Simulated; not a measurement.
## H2CClF (P2_1): how G0W0 depends on its starting point

How much of the starting functional survives in the G0W0 gap of H2CClF (P2_1)?

Main program and level: unnamed code; G0W0 on several functionals, plane waves, PAW.

**1. The starting structure**

It takes space group P2_1 (No. 4, monoclinic). The conventional cell has a = 5.021 Å, b = 4.148 Å, c = 6.768 Å, α = 90.00°, β = 108.21°, γ = 90.00°. Nearest to H lie 1 C at 1.09 Å. C has 2 H at 1.09 Å and 1 F at 1.38 Å and 1 Cl at 1.79 Å nearest. Nearest to Cl lie 1 C at 1.79 Å. F has 1 C at 1.38 Å nearest. Farther neighbours and most contacts between anions are not listed.

Geometry: measured cell, ions relaxed with PBE. The runs that relaxed it are not among those shown.

**2. G0W0 on LDA**

G0W0 replaces the xc potential by the self-energy, built once from these orbitals. Only a window of levels is corrected, while the sums run over the empty bands that the input names. This step takes PAW set soft_1 files.

This step: G0W0 on LDA, plane waves, PAW; PAW set soft_1.

The input, input.yaml:

```yaml
crystal:
  lattice:
    - [5.0206, 0.0, 0.0]
    - [0.0, 4.1477, 0.0]
    - [-2.1143188253, 0.0, 6.4288463713]
  atoms:
    - { symbol: H, position: [0.2852960594, 0.3914791351, 0.1553943381] }
    - { symbol: H, position: [0.7147039406, 0.8914791351, 0.8446056619] }
    - { symbol: H, position: [0.5707653094, 0.1078566959, 0.2708502709] }
    - { symbol: H, position: [0.4292346906, 0.6078566959, 0.7291497291] }
    - { symbol: C, position: [0.3460283809, 0.1408088981, 0.1943138297] }
    - { symbol: C, position: [0.6539716191, 0.6408088981, 0.8056861703] }
    - { symbol: Cl, position: [0.1663619786, 0.0024810456, 0.3682784982] }
    - { symbol: Cl, position: [0.8336380214, 0.5024810456, 0.6317215018] }
    - { symbol: F, position: [0.264389849, 0.9578742253, 0.0148699962] }
    - { symbol: F, position: [0.735610151, 0.4578742253, 0.9851300038] }
kpoints:
  mp_grid: { grid: [2, 4, 2] }
hamiltonian:
  xc: lda
  pseudopotentials: { kind: paw, paw: { folder: soft_1 }, xc_functional: pbe }
scf:
  occupations: { method: fixed }
gw:
  n_empty_bands: 303
  ecut_chi: 100
  qp_bands: [v3, c3]
  qp_kpoints: band_edges
  screening: { model: contour_deformation }
```

Launch:

```console
$ dft run input.yaml --threads 2 --pin off --max-ram 92160MiB --backend cuda --events-out ev --progress --plain --runs-dir out --devices 1 --max-vram 13GiB
```

Numbers of over 12 decimals in the logs are rounded to 6 here.

Output:

```text
GPUs: using 1 of 1 available (devices: 1).
Engine: dft, x86_64-unknown-linux-gnu
Pseudopotentials: kind: paw
Pseudopotential: H, paw, valence charge 1, recommended cutoff 420 eV (normal), soft_1/H.paw
Pseudopotential: C, paw, valence charge 4, recommended cutoff 420 eV (normal), soft_1/C.paw
Pseudopotential: Cl, paw, valence charge 7, recommended cutoff 420 eV (normal), soft_1/Cl.paw
Pseudopotential: F, paw, valence charge 7, recommended cutoff 420 eV (normal), soft_1/F.paw
Functional definition: SPW92
  exchange = slater_x
  correlation = pw_c
device memory: the entry about to start is reckoned to put 1.0 GiB on a device that reports 66.4 GiB free (of which the cap on the GPU budget leaves the run 13.0 GiB)
GPU FFT provider: cuFFT
GPU libraries: cuBLAS 13.8.2, cuFFT 12.4.0, cuSOLVER 12.3.4
Crystal: 10 atoms, lattice volume = 133.874 Å³
Basis set: ecut = 420 eV, 2603 PW (Γ)
Bands: 30, of which v1, the nominal top of the filled ones, is band 20 counted from 1 (19 counted from 0)
Symmetry: 2 space group operations
Space group: P21 (ITA 4), of the structure as read, at distance tolerance 5.1e-5 Å
k-points: 12 of 16 (time reversal used)
Non-local potential: H, projectors of the file, l = 0: 2, l = 1: 1
Non-local potential: C, projectors of the file, l = 0: 2, l = 1: 2, l = 2: 1
Non-local potential: Cl, projectors of the file, l = 0: 2, l = 1: 2, l = 2: 1
Non-local potential: F, projectors of the file, l = 0: 2, l = 1: 2, l = 2: 1
PAW form: soft (Blöchl's): semilocal exchange-correlation on the pseudo side does not see the compensation charge
PAW frozen core: C, regenerated for the run's functional, and the local potential with it (the file was generated under x = pbe(κ = 0.804, μ = 0.219515), c = pbe(β = 0.066725))
PAW frozen core: Cl, regenerated for the run's functional, and the local potential with it (the file was generated under x = pbe(κ = 0.804, μ = 0.219515), c = pbe(β = 0.066725))
PAW frozen core: F, regenerated for the run's functional, and the local potential with it (the file was generated under x = pbe(κ = 0.804, μ = 0.219515), c = pbe(β = 0.066725))
PAW one-centre angular grid: H, 110 points (default); XC on 64 Gauss nodes
PAW one-centre angular grid: C, 110 points (default); XC on 64 Gauss nodes
PAW one-centre angular grid: Cl, 110 points (default); XC on 64 Gauss nodes
PAW one-centre angular grid: F, 110 points (default); XC on 64 Gauss nodes
Initial density: superposition of atomic densities (chi_scale 0.1, normalization cell, long waves kept (reshape's long-wave potential 0.59 eV rms))
Initial wavefunctions: pseudopotential atomic-orbital guess
GPU buffer pool allocated for 51840 grid points (all kernels)
GPU transforms: local potential and band sums: pruned to the plane-wave sphere, on 36×27×45
Functional: x = slater, c = lda
SCF iter   1: F=—  HF=-4230.514253 eV  |F-HF|=—  |Δ(HF+E_count)|=         —  Δρ=1.27e-1  dr2=2.01e1  ethr=3.10e-3  ⟨swp⟩=5.1  Hψ=1515  notcnv=0  defer=95
preconditioner: auto → Resta (q_TF=auto, 2.231 Å⁻¹)  ε∞=3.1  [insulator: Δε(μ)=4.169 eV  Ē_g=13.287 eV  n_scr=26 (ndim 8)  ℏωp=19.3 eV  f_vac=0.036  ε∞_Penn≈3.1]
SCF iter   2: F=—  HF=-4225.175836 eV  |F-HF|=—  |Δ(HF+E_count)|=    5.34e0  Δρ=6.27e-2  dr2=2.79e0  ethr=3.10e-3  ⟨swp⟩=3.9  Hψ=929  notcnv=0  defer=94
SCF iter   3: F=—  HF=-4224.311437 eV  |F-HF|=—  |Δ(HF+E_count)|=   8.64e-1  Δρ=2.19e-2  dr2=5.84e-1  ethr=3.10e-3  ⟨swp⟩=2.0  Hψ=792  notcnv=0  defer=73
SCF iter   4: F=—  HF=-4224.070554 eV  |F-HF|=—  |Δ(HF+E_count)|=   2.41e-1  Δρ=3.61e-3  dr2=2.04e-2  ethr=1.46e-3  ⟨swp⟩=2.2  Hψ=631  notcnv=0  defer=95
SCF iter   5: F=—  HF=-4224.067973 eV  |F-HF|=—  |Δ(HF+E_count)|=   2.58e-3  Δρ=1.57e-3  dr2=3.08e-3  ethr=5.11e-5  ⟨swp⟩=2.1  Hψ=497  notcnv=0  defer=96
SCF iter   6: F=—  HF=-4224.068256 eV  |F-HF|=—  |Δ(HF+E_count)|=   2.83e-4  Δρ=3.71e-4  dr2=1.97e-4  ethr=7.71e-6  ⟨swp⟩=2.9  Hψ=497  notcnv=0  defer=96
SCF iter   7: F=—  HF=-4224.068260 eV  |F-HF|=—  |Δ(HF+E_count)|=   3.60e-6  Δρ=9.23e-5  dr2=1.04e-5  ethr=4.92e-7  ⟨swp⟩=2.0  Hψ=438  notcnv=0  defer=95
SCF iter   8: F=—  HF=-4224.068266 eV  |F-HF|=—  |Δ(HF+E_count)|=   6.38e-6  Δρ=1.89e-5  dr2=4.95e-7  ethr=2.60e-8  ⟨swp⟩=2.8  Hψ=632  notcnv=0  defer=76
SCF iter   9: F=-4224.068266 eV  HF=-4224.068266 eV  |F-HF|=1.12e-8  |Δ(HF+E_count)|=   2.00e-7  Δρ=3.53e-6  dr2=2.30e-8  ethr=2.50e-10  ⟨swp⟩=12.5  Hψ=2064  notcnv=0
SCF 1 converged in 9 iterations: F = -4224.068266 eV  dr2 = 2.30e-8
  greatest PAW one-centre occupation: 0.927 electrons in one spin orbital (limit 2), on the F atom at site 9 (counted from 0), in its partial waves of l = 0
device memory: the entry about to start is reckoned to put 1.1 GiB (of the 1.1 GiB reckoned in all, the device holds 0.1 GiB already) on a device that reports 70.7 GiB free (of which the cap on the GPU budget leaves the run 12.9 GiB)
NSCF: frozen V_eff on 12 k-points, pencils in batches of 32, up to order 120
the band table was solved once the SCF had ended and its energy, with any forces and stress, was formed, with the checks that follow a solve (1641 applications of the Hamiltonian). They found nothing against the state; the energy, forces and stress were not computed again (output.eigenvalues in the input reference)
device memory: the entry about to start is reckoned to put 3.6 GiB on a device that reports 70.9 GiB free (of which the cap on the GPU budget leaves the run 13.0 GiB)
NSCF: frozen V_eff on 12 k-points
G₀W₀ screening: q 1/12
[... further progress lines ...]
device memory: the entry about to start is reckoned to put 0.4 GiB on a device that reports 69.6 GiB free (of which the cap on the GPU budget leaves the run 13.0 GiB)
NSCF: frozen V_eff on 1 k-points
device memory: the entry about to start is reckoned to put 0.4 GiB on a device that reports 69.6 GiB free (of which the cap on the GPU budget leaves the run 13.0 GiB)
NSCF: frozen V_eff on 1 k-points
SCF converged after 9 iterations
Free energy (F): -4224.068266 eV
Harris-Foulkes:  -4224.068266 eV  (|F-HF|=1.12e-8)
Internal energy: -4224.068266 eV  (E = F + TS)
E sigma→0 (E₀):  -4224.068266 eV
Fermi energy:    -0.817190 eV
--- Per-component energies (eV) ---
  E_band       = -309.955567
  E_kinetic    = 920.747467
  E_local      = -2731.156460  (includes V_loc(G=0)·N_el)
  E_nonlocal   = 295.701881
  E_hartree    = 980.309053
  E_xc         = -485.941352
  E_vxc        = -581.090653  (∫ρ·V_xc dr)
  E_paw        = -1820.281266  (= ΣΔE_a)
  E_vpaw       = -174.773828  (= ΣTr[D̂ρ^β])
  E_aug_tail   = -0.002650  (compensation charges beyond the density's cutoff)
  E_ewald      = -1384.178092
  E_core_change = 0.733152  (= ΣΔE_core)
  E_smearing   = -0.000000  (= −TS)
  E_closure    = 0.000000  (closes the sum)
  Σ components = -4224.068266   (vs F -4224.068266, Δ=0.00e0)
--- Band table (eV; the first three rows and the last of 12) ---
  k-point 0: bands = [... 16 lower, -1.6353, -1.6225, -1.5910, -1.0958, 5.2924, 5.5665, 5.8383, 7.0854, ... 6 higher]
  k-point 1: bands = [... 16 lower, -1.7953, -1.4896, -1.4723, -1.1367, 5.3522, 5.3890, 6.1119, 6.5540, ... 6 higher]
  k-point 2: bands = [... 16 lower, -1.7242, -1.6569, -1.4486, -1.0673, 5.2465, 5.5908, 6.2103, 7.1845, ... 6 higher]
  k-point 11: bands = [... 16 lower, -1.6496, -1.6496, -0.8231, -0.8231, 5.4986, 5.4986, 6.6667, 6.6667, ... 6 higher]
--- G₀W₀: contour deformation, 5 samples at zero and on the imaginary axis and 1 off it, 16 q-points, 303 empty bands' worth ---
  eigenvalues of the whole cell's RPA ε∞ on this k-mesh (on a slab, of 1 + 4πα/V) = 2.0951, 2.1052, 2.4608; static W/v taken at q = 0 is 0.445451
  bands read: the sum over 323 bands ends inside a degenerate multiplet in 4 slots, whose members it reads at an even weight; the widest, k=4: bands 323 to 324 (counted from 1) at 1/2 each
  gw.qp_kpoints: band_edges: 12 of 12 stored k-points solved, in 1 pass; an edge of the gap read off the rows below is read off those points alone
    ik  band        ε_KS         Σx   Σc(E_QP)       V_xc       Z   E_QP_lin       E_QP  E_QP is
     0    18     -1.6225   -21.6887     2.8662   -16.9473  0.8044    -3.5377    -3.4976  root
     0    19     -1.5910   -20.7036     2.7283   -16.0381  0.8057    -3.5728    -3.5282  root
     0    20     -1.0958   -21.0604     2.6218   -16.5399  0.8098    -3.0330    -2.9944  root
     0    21      5.2924    -8.4332    -3.7717   -14.3067  0.8337     7.4325     7.3941  root
     0    22      5.5665    -8.6767    -3.8811   -14.6932  0.8294     7.7439     7.7019  root
     0    23      5.8383    -6.2052    -3.4997   -11.3942  0.8533     7.5498     7.5275  root
     1    18     -1.4896   -21.4249     2.7856   -16.7160  0.8081    -3.4541    -3.4129  root
     1    19     -1.4723   -20.6708     2.7053   -16.0111  0.8071    -3.4712    -3.4267  root
     1    20     -1.1367   -21.1945     2.5979   -16.7459  0.8081    -3.0241    -2.9875  root
     1    21      5.3522    -7.7580    -3.6684   -13.4066  0.8397     7.3653     7.3324  root
     1    22      5.3890    -9.1884    -4.0036   -15.4492  0.8262     7.6932     7.6462  root
     1    23      6.1119    -5.8591    -3.4415   -10.9162  0.8549     7.7477     7.7274  root
     2    18     -1.6569   -21.9050     2.9130   -17.1114  0.8044    -3.5778    -3.5375  root
     2    19     -1.4486   -21.0251     2.7752   -16.2987  0.8082    -3.4432    -3.3997  root
     2    20     -1.0673   -21.4839     2.7209   -16.8443  0.8108    -3.0249    -2.9861  root
     2    21      5.2465    -8.3917    -3.7409   -14.2055  0.8348     7.3561     7.3194  root
     2    22      5.5908    -8.9926    -3.9622   -15.1581  0.8266     7.8399     7.7940  root
     2    23      6.2103    -6.7920    -3.7209   -12.4026  0.8460     8.1305     8.1000  root
     3    18     -1.6146   -21.2206     2.7342   -16.5952  0.8065    -3.5463    -3.5059  root
     3    19     -1.3649   -21.2145     2.7954   -16.4595  0.8089    -3.3676    -3.3245  root
     3    20     -1.1563   -21.2773     2.6928   -16.6763  0.8101    -3.1034    -3.0645  root
     3    21      5.3845    -9.0868    -3.9317   -15.2352  0.8274     7.6460     7.6013  root
     3    22      5.4533    -7.9047    -3.7419   -13.6947  0.8368     7.5377     7.5014  root
     3    23      6.5359    -8.2567    -3.9262   -14.3305  0.8358     8.7276     8.6836  root
[...]
10    22      5.5238    -9.2818    -3.9621   -15.4633  0.8254     7.7895     7.7432  root
    10    23      6.3746    -6.2206    -3.6114   -11.6951  0.8530     8.2662     8.2377  root
    11    18     -1.6496   -22.0195     2.8763   -17.2795  0.8057    -3.5519    -3.5134  root
    11    19     -0.8231   -21.8383     2.7644   -17.1444  0.8124    -2.7906    -2.7526  root
    11    20     -0.8231   -21.8383     2.7644   -17.1444  0.8124    -2.7906    -2.7526  root
    11    21      5.4986    -9.1899    -3.9324   -15.3386  0.8276     7.7605     7.7150  root
    11    22      5.4986    -9.1899    -3.9324   -15.3386  0.8276     7.7605     7.7150  root
    11    23      6.6667    -6.8379    -3.7616   -12.5620  0.8449     8.6635     8.6292  root
```

Elapsed: 10 s, on 1 × NVIDIA H100 80GB HBM3 (shared by 6 runs) with 2 threads of AMD EPYC 7R13 (Zen 3), shared host; peak memory 1.4 GiB; 8.8 s of CPU time.

This step gave:

| Item | Value |
| --- | --- |
| bands summed | 323 |
| RPA ε∞ on this mesh (eigenvalues) | 2.095, 2.105, 2.461 |
| plane waves in the screening matrix | 309 |
| q-points in the mesh | 16 |
| G0W0 gap on the mesh | 9.752 eV |
| k of the valence top | -0.5, -0.5, 0 |
| k of the conduction bottom | -0.5, 0, 0 |
| starting gap on the mesh | 5.758 eV |
| Z at the valence top | 0.8121 |
| Z at the conduction bottom | 0.8331 |
| least direct G0W0 gap on the computed points | 9.798 eV |

The gap on the mesh goes from 5.76 eV to 9.75 eV, a correction of +3.99 eV. Between the two edge states, bare exchange in place of the xc potential would open the gap by 10.62 eV, and correlation takes back 6.63 eV.

**3. G0W0 on PBEsol**

One-shot GW remembers its start. Another functional's orbitals and levels show by how much.

This step: G0W0 on PBEsol, plane waves, PAW; PAW set soft_1.

Edit input.yaml of step 2 so:

```diff
@@ -19,3 +19,3 @@
 hamiltonian:
-  xc: lda
+  xc: pbesol
   pseudopotentials: { kind: paw, paw: { folder: soft_1 }, xc_functional: pbe }
```

Output:

```text
GPUs: using 1 of 1 available (devices: 1).
[...]
GPU FFT provider: cuFFT
GPU libraries: cuBLAS 13.8.2, cuFFT 12.4.0, cuSOLVER 12.3.4
Crystal: 10 atoms, lattice volume = 133.874 Å³
Basis set: ecut = 420 eV, 2603 PW (Γ)
Bands: 30, of which v1, the nominal top of the filled ones, is band 20 counted from 1 (19 counted from 0)
Symmetry: 2 space group operations
[...]
k-points: 12 of 16 (time reversal used)
[...]
GPU buffer pool allocated for 51840 grid points (all kernels)
[...]
SCF iter   1: F=—  HF=-4285.040533 eV  |F-HF|=—  |Δ(HF+E_count)|=         —  Δρ=1.25e-1  dr2=1.94e1  ethr=3.10e-3  ⟨swp⟩=5.0  Hψ=1511  notcnv=0  defer=95
[...]
SCF iter   9: F=-4278.986993 eV  HF=-4278.986993 eV  |F-HF|=5.75e-8  |Δ(HF+E_count)|=   1.39e-6  Δρ=4.15e-6  dr2=2.83e-8  ethr=2.50e-10  ⟨swp⟩=12.8  Hψ=2073  notcnv=0
SCF 1 converged in 9 iterations: F = -4278.986993 eV  dr2 = 2.83e-8
[...]
NSCF: frozen V_eff on 12 k-points, pencils in batches of 32, up to order 120
[...]
NSCF: frozen V_eff on 12 k-points
G₀W₀ screening: q 1/12
[... further progress lines ...]
[...]
SCF converged after 9 iterations
Free energy (F): -4278.986993 eV
[...]
Internal energy: -4278.986993 eV  (E = F + TS)
E sigma→0 (E₀):  -4278.986993 eV
Fermi energy:    -0.636745 eV
[...]
--- Band table (eV; the first three rows and the last of 12) ---
  k-point 0: bands = [... 16 lower, -1.4305, -1.4133, -1.3872, -0.9052, 5.6330, 5.8782, 6.3145, 7.4467, ... 6 higher]
  k-point 1: bands = [... 16 lower, -1.5803, -1.2883, -1.2743, -0.9449, 5.7067, 5.7205, 6.5500, 6.9095, ... 6 higher]
  k-point 2: bands = [... 16 lower, -1.5126, -1.4493, -1.2485, -0.8795, 5.5900, 5.8983, 6.6519, 7.5452, ... 6 higher]
  k-point 11: bands = [... 16 lower, -1.4436, -1.4436, -0.6424, -0.6424, 5.8147, 5.8147, 7.0656, 7.0656, ... 6 higher]
[...]
0    18     -1.4133   -21.8398     2.8733   -16.9101  0.8087    -3.5161    -3.4698  root
     0    19     -1.3872   -20.7064     2.7149   -15.8701  0.8104    -3.5600    -3.5086  root
     0    20     -0.9052   -21.1229     2.6161   -16.4388  0.8140    -3.0173    -2.9732  root
     0    21      5.6330    -8.6652    -3.7149   -14.3488  0.8353     7.6332     7.6016  root
     0    22      5.8782    -8.7853    -3.7999   -14.5902  0.8325     7.9177     7.8831  root
     0    23      6.3145    -5.9872    -3.3953   -10.7390  0.8581     7.6842     7.6710  root
     1    18     -1.2883   -21.4979     2.7807   -16.6155  0.8124    -3.4373    -3.3900  root
     1    19     -1.2743   -20.7372     2.6974   -15.9103  0.8115    -3.4546    -3.4038  root
[...]
11    20     -0.6424   -21.8884     2.7569   -17.0369  0.8165    -2.7803    -2.7370  root
    11    21      5.8147    -9.2560    -3.8446   -15.1774  0.8307     7.9286     7.8914  root
    11    22      5.8147    -9.2560    -3.8446   -15.1774  0.8307     7.9286     7.8914  root
    11    23      7.0656    -6.9820    -3.6820   -12.4277  0.8480     8.8550     8.8293  root
```

Elapsed: 12 s, on 1 × NVIDIA H100 80GB HBM3 (shared by 6 runs) with 2 threads; peak memory 1.4 GiB.

This step gave:

```
bands summed                                 : 323
RPA ε∞ on this mesh (eigenvalues)            : 2.044, 2.055, 2.405
plane waves in the screening matrix          : 309
q-points in the mesh                         : 16
G0W0 gap on the mesh                         : 9.917 eV
k of the valence top                         : -0.5, -0.5, 0
k of the conduction bottom                   : -0.5, 0, 0
starting gap on the mesh                     : 5.911 eV
Z at the valence top                         : 0.8162
Z at the conduction bottom                   : 0.8361
least direct G0W0 gap on the computed points : 9.960 eV
```

Against the run with 2×4×2 mesh, 303 empty bands, screening to 100 eV, PAW set soft_1 files on LDA, the gap moves by +0.16 eV, while the start moved by +0.15 eV.

**4. G0W0 on PBE**

This step: G0W0 on PBE, plane waves, PAW; PAW set soft_1.

Edit input.yaml of step 3 so:

```diff
@@ -19,4 +19,4 @@
 hamiltonian:
-  xc: pbesol
-  pseudopotentials: { kind: paw, paw: { folder: soft_1 }, xc_functional: pbe }
+  xc: pbe
+  pseudopotentials: { kind: paw, paw: { folder: soft_1 } }
 scf:
```

Output:

```text
GPUs: using 1 of 1 available (devices: 1).
[...]
GPU FFT provider: cuFFT
GPU libraries: cuBLAS 13.8.2, cuFFT 12.4.0, cuSOLVER 12.3.4
Crystal: 10 atoms, lattice volume = 133.874 Å³
Basis set: ecut = 420 eV, 2603 PW (Γ)
Bands: 30, of which v1, the nominal top of the filled ones, is band 20 counted from 1 (19 counted from 0)
Symmetry: 2 space group operations
[...]
k-points: 12 of 16 (time reversal used)
[...]
1    19     -1.2529   -20.8134     2.6722   -16.0130  0.8133    -3.4306    -3.3811  root
[...]
11    20     -0.6492   -21.9100     2.7203   -17.1229  0.8181    -2.7571    -2.7159  root
    11    21      5.8875    -9.3124    -3.8298   -15.2563  0.8321     8.0392     8.0015  root
    11    22      5.8875    -9.3124    -3.8298   -15.2563  0.8321     8.0392     8.0015  root
    11    23      7.1797    -7.0181    -3.6640   -12.4385  0.8496     8.9608     8.9360  root
[key lines of the parts left out:]
SCF converged after 9 iterations
Free energy (F): -4341.607932 eV
Fermi energy:    -0.643257 eV
```

Run time: 18 s. Hardware: 1 × NVIDIA H100 80GB HBM3 (shared by 6 runs) with 2 threads; peak memory 1.4 GiB; 24 s of CPU time.

This step gave:

```
bands summed                                 : 323
RPA ε∞ on this mesh (eigenvalues)            : 2.017, 2.027, 2.373
plane waves in the screening matrix          : 309
G0W0 gap on the mesh                         : 10.00 eV
k of the valence top                         : -0.5, -0.5, 0
k of the conduction bottom                   : -0.5, 0, 0
starting gap on the mesh                     : 5.994 eV
least direct G0W0 gap on the computed points : 10.05 eV
```

Against the run with 2×4×2 mesh, 303 empty bands, screening to 100 eV, PAW set soft_1 files on PBEsol, the gap moves by +0.08 eV, while the start moved by +0.08 eV.

(Part 1 of 2 ends here.)

[Paths, hosts, dates, memory and timing lines, banners, echoed tables and standing remarks are left out of the program output.]

[Logs are printed without paths, hosts, clocks, repeated set-up lines and the standing remarks that a program may print on its own settings, such as how far it seeks lower states.]

[Runs of the session that timed out or met a known fault of the program may be left out.]

[Cells called generated may have been cut or substituted from an entry of the Crystallography Open Database or the Materials Project.]

[Hosts, paths, dates, database ids (printed as entryN), source tags and the programs' standing remarks are cut or masked in the printed files.]
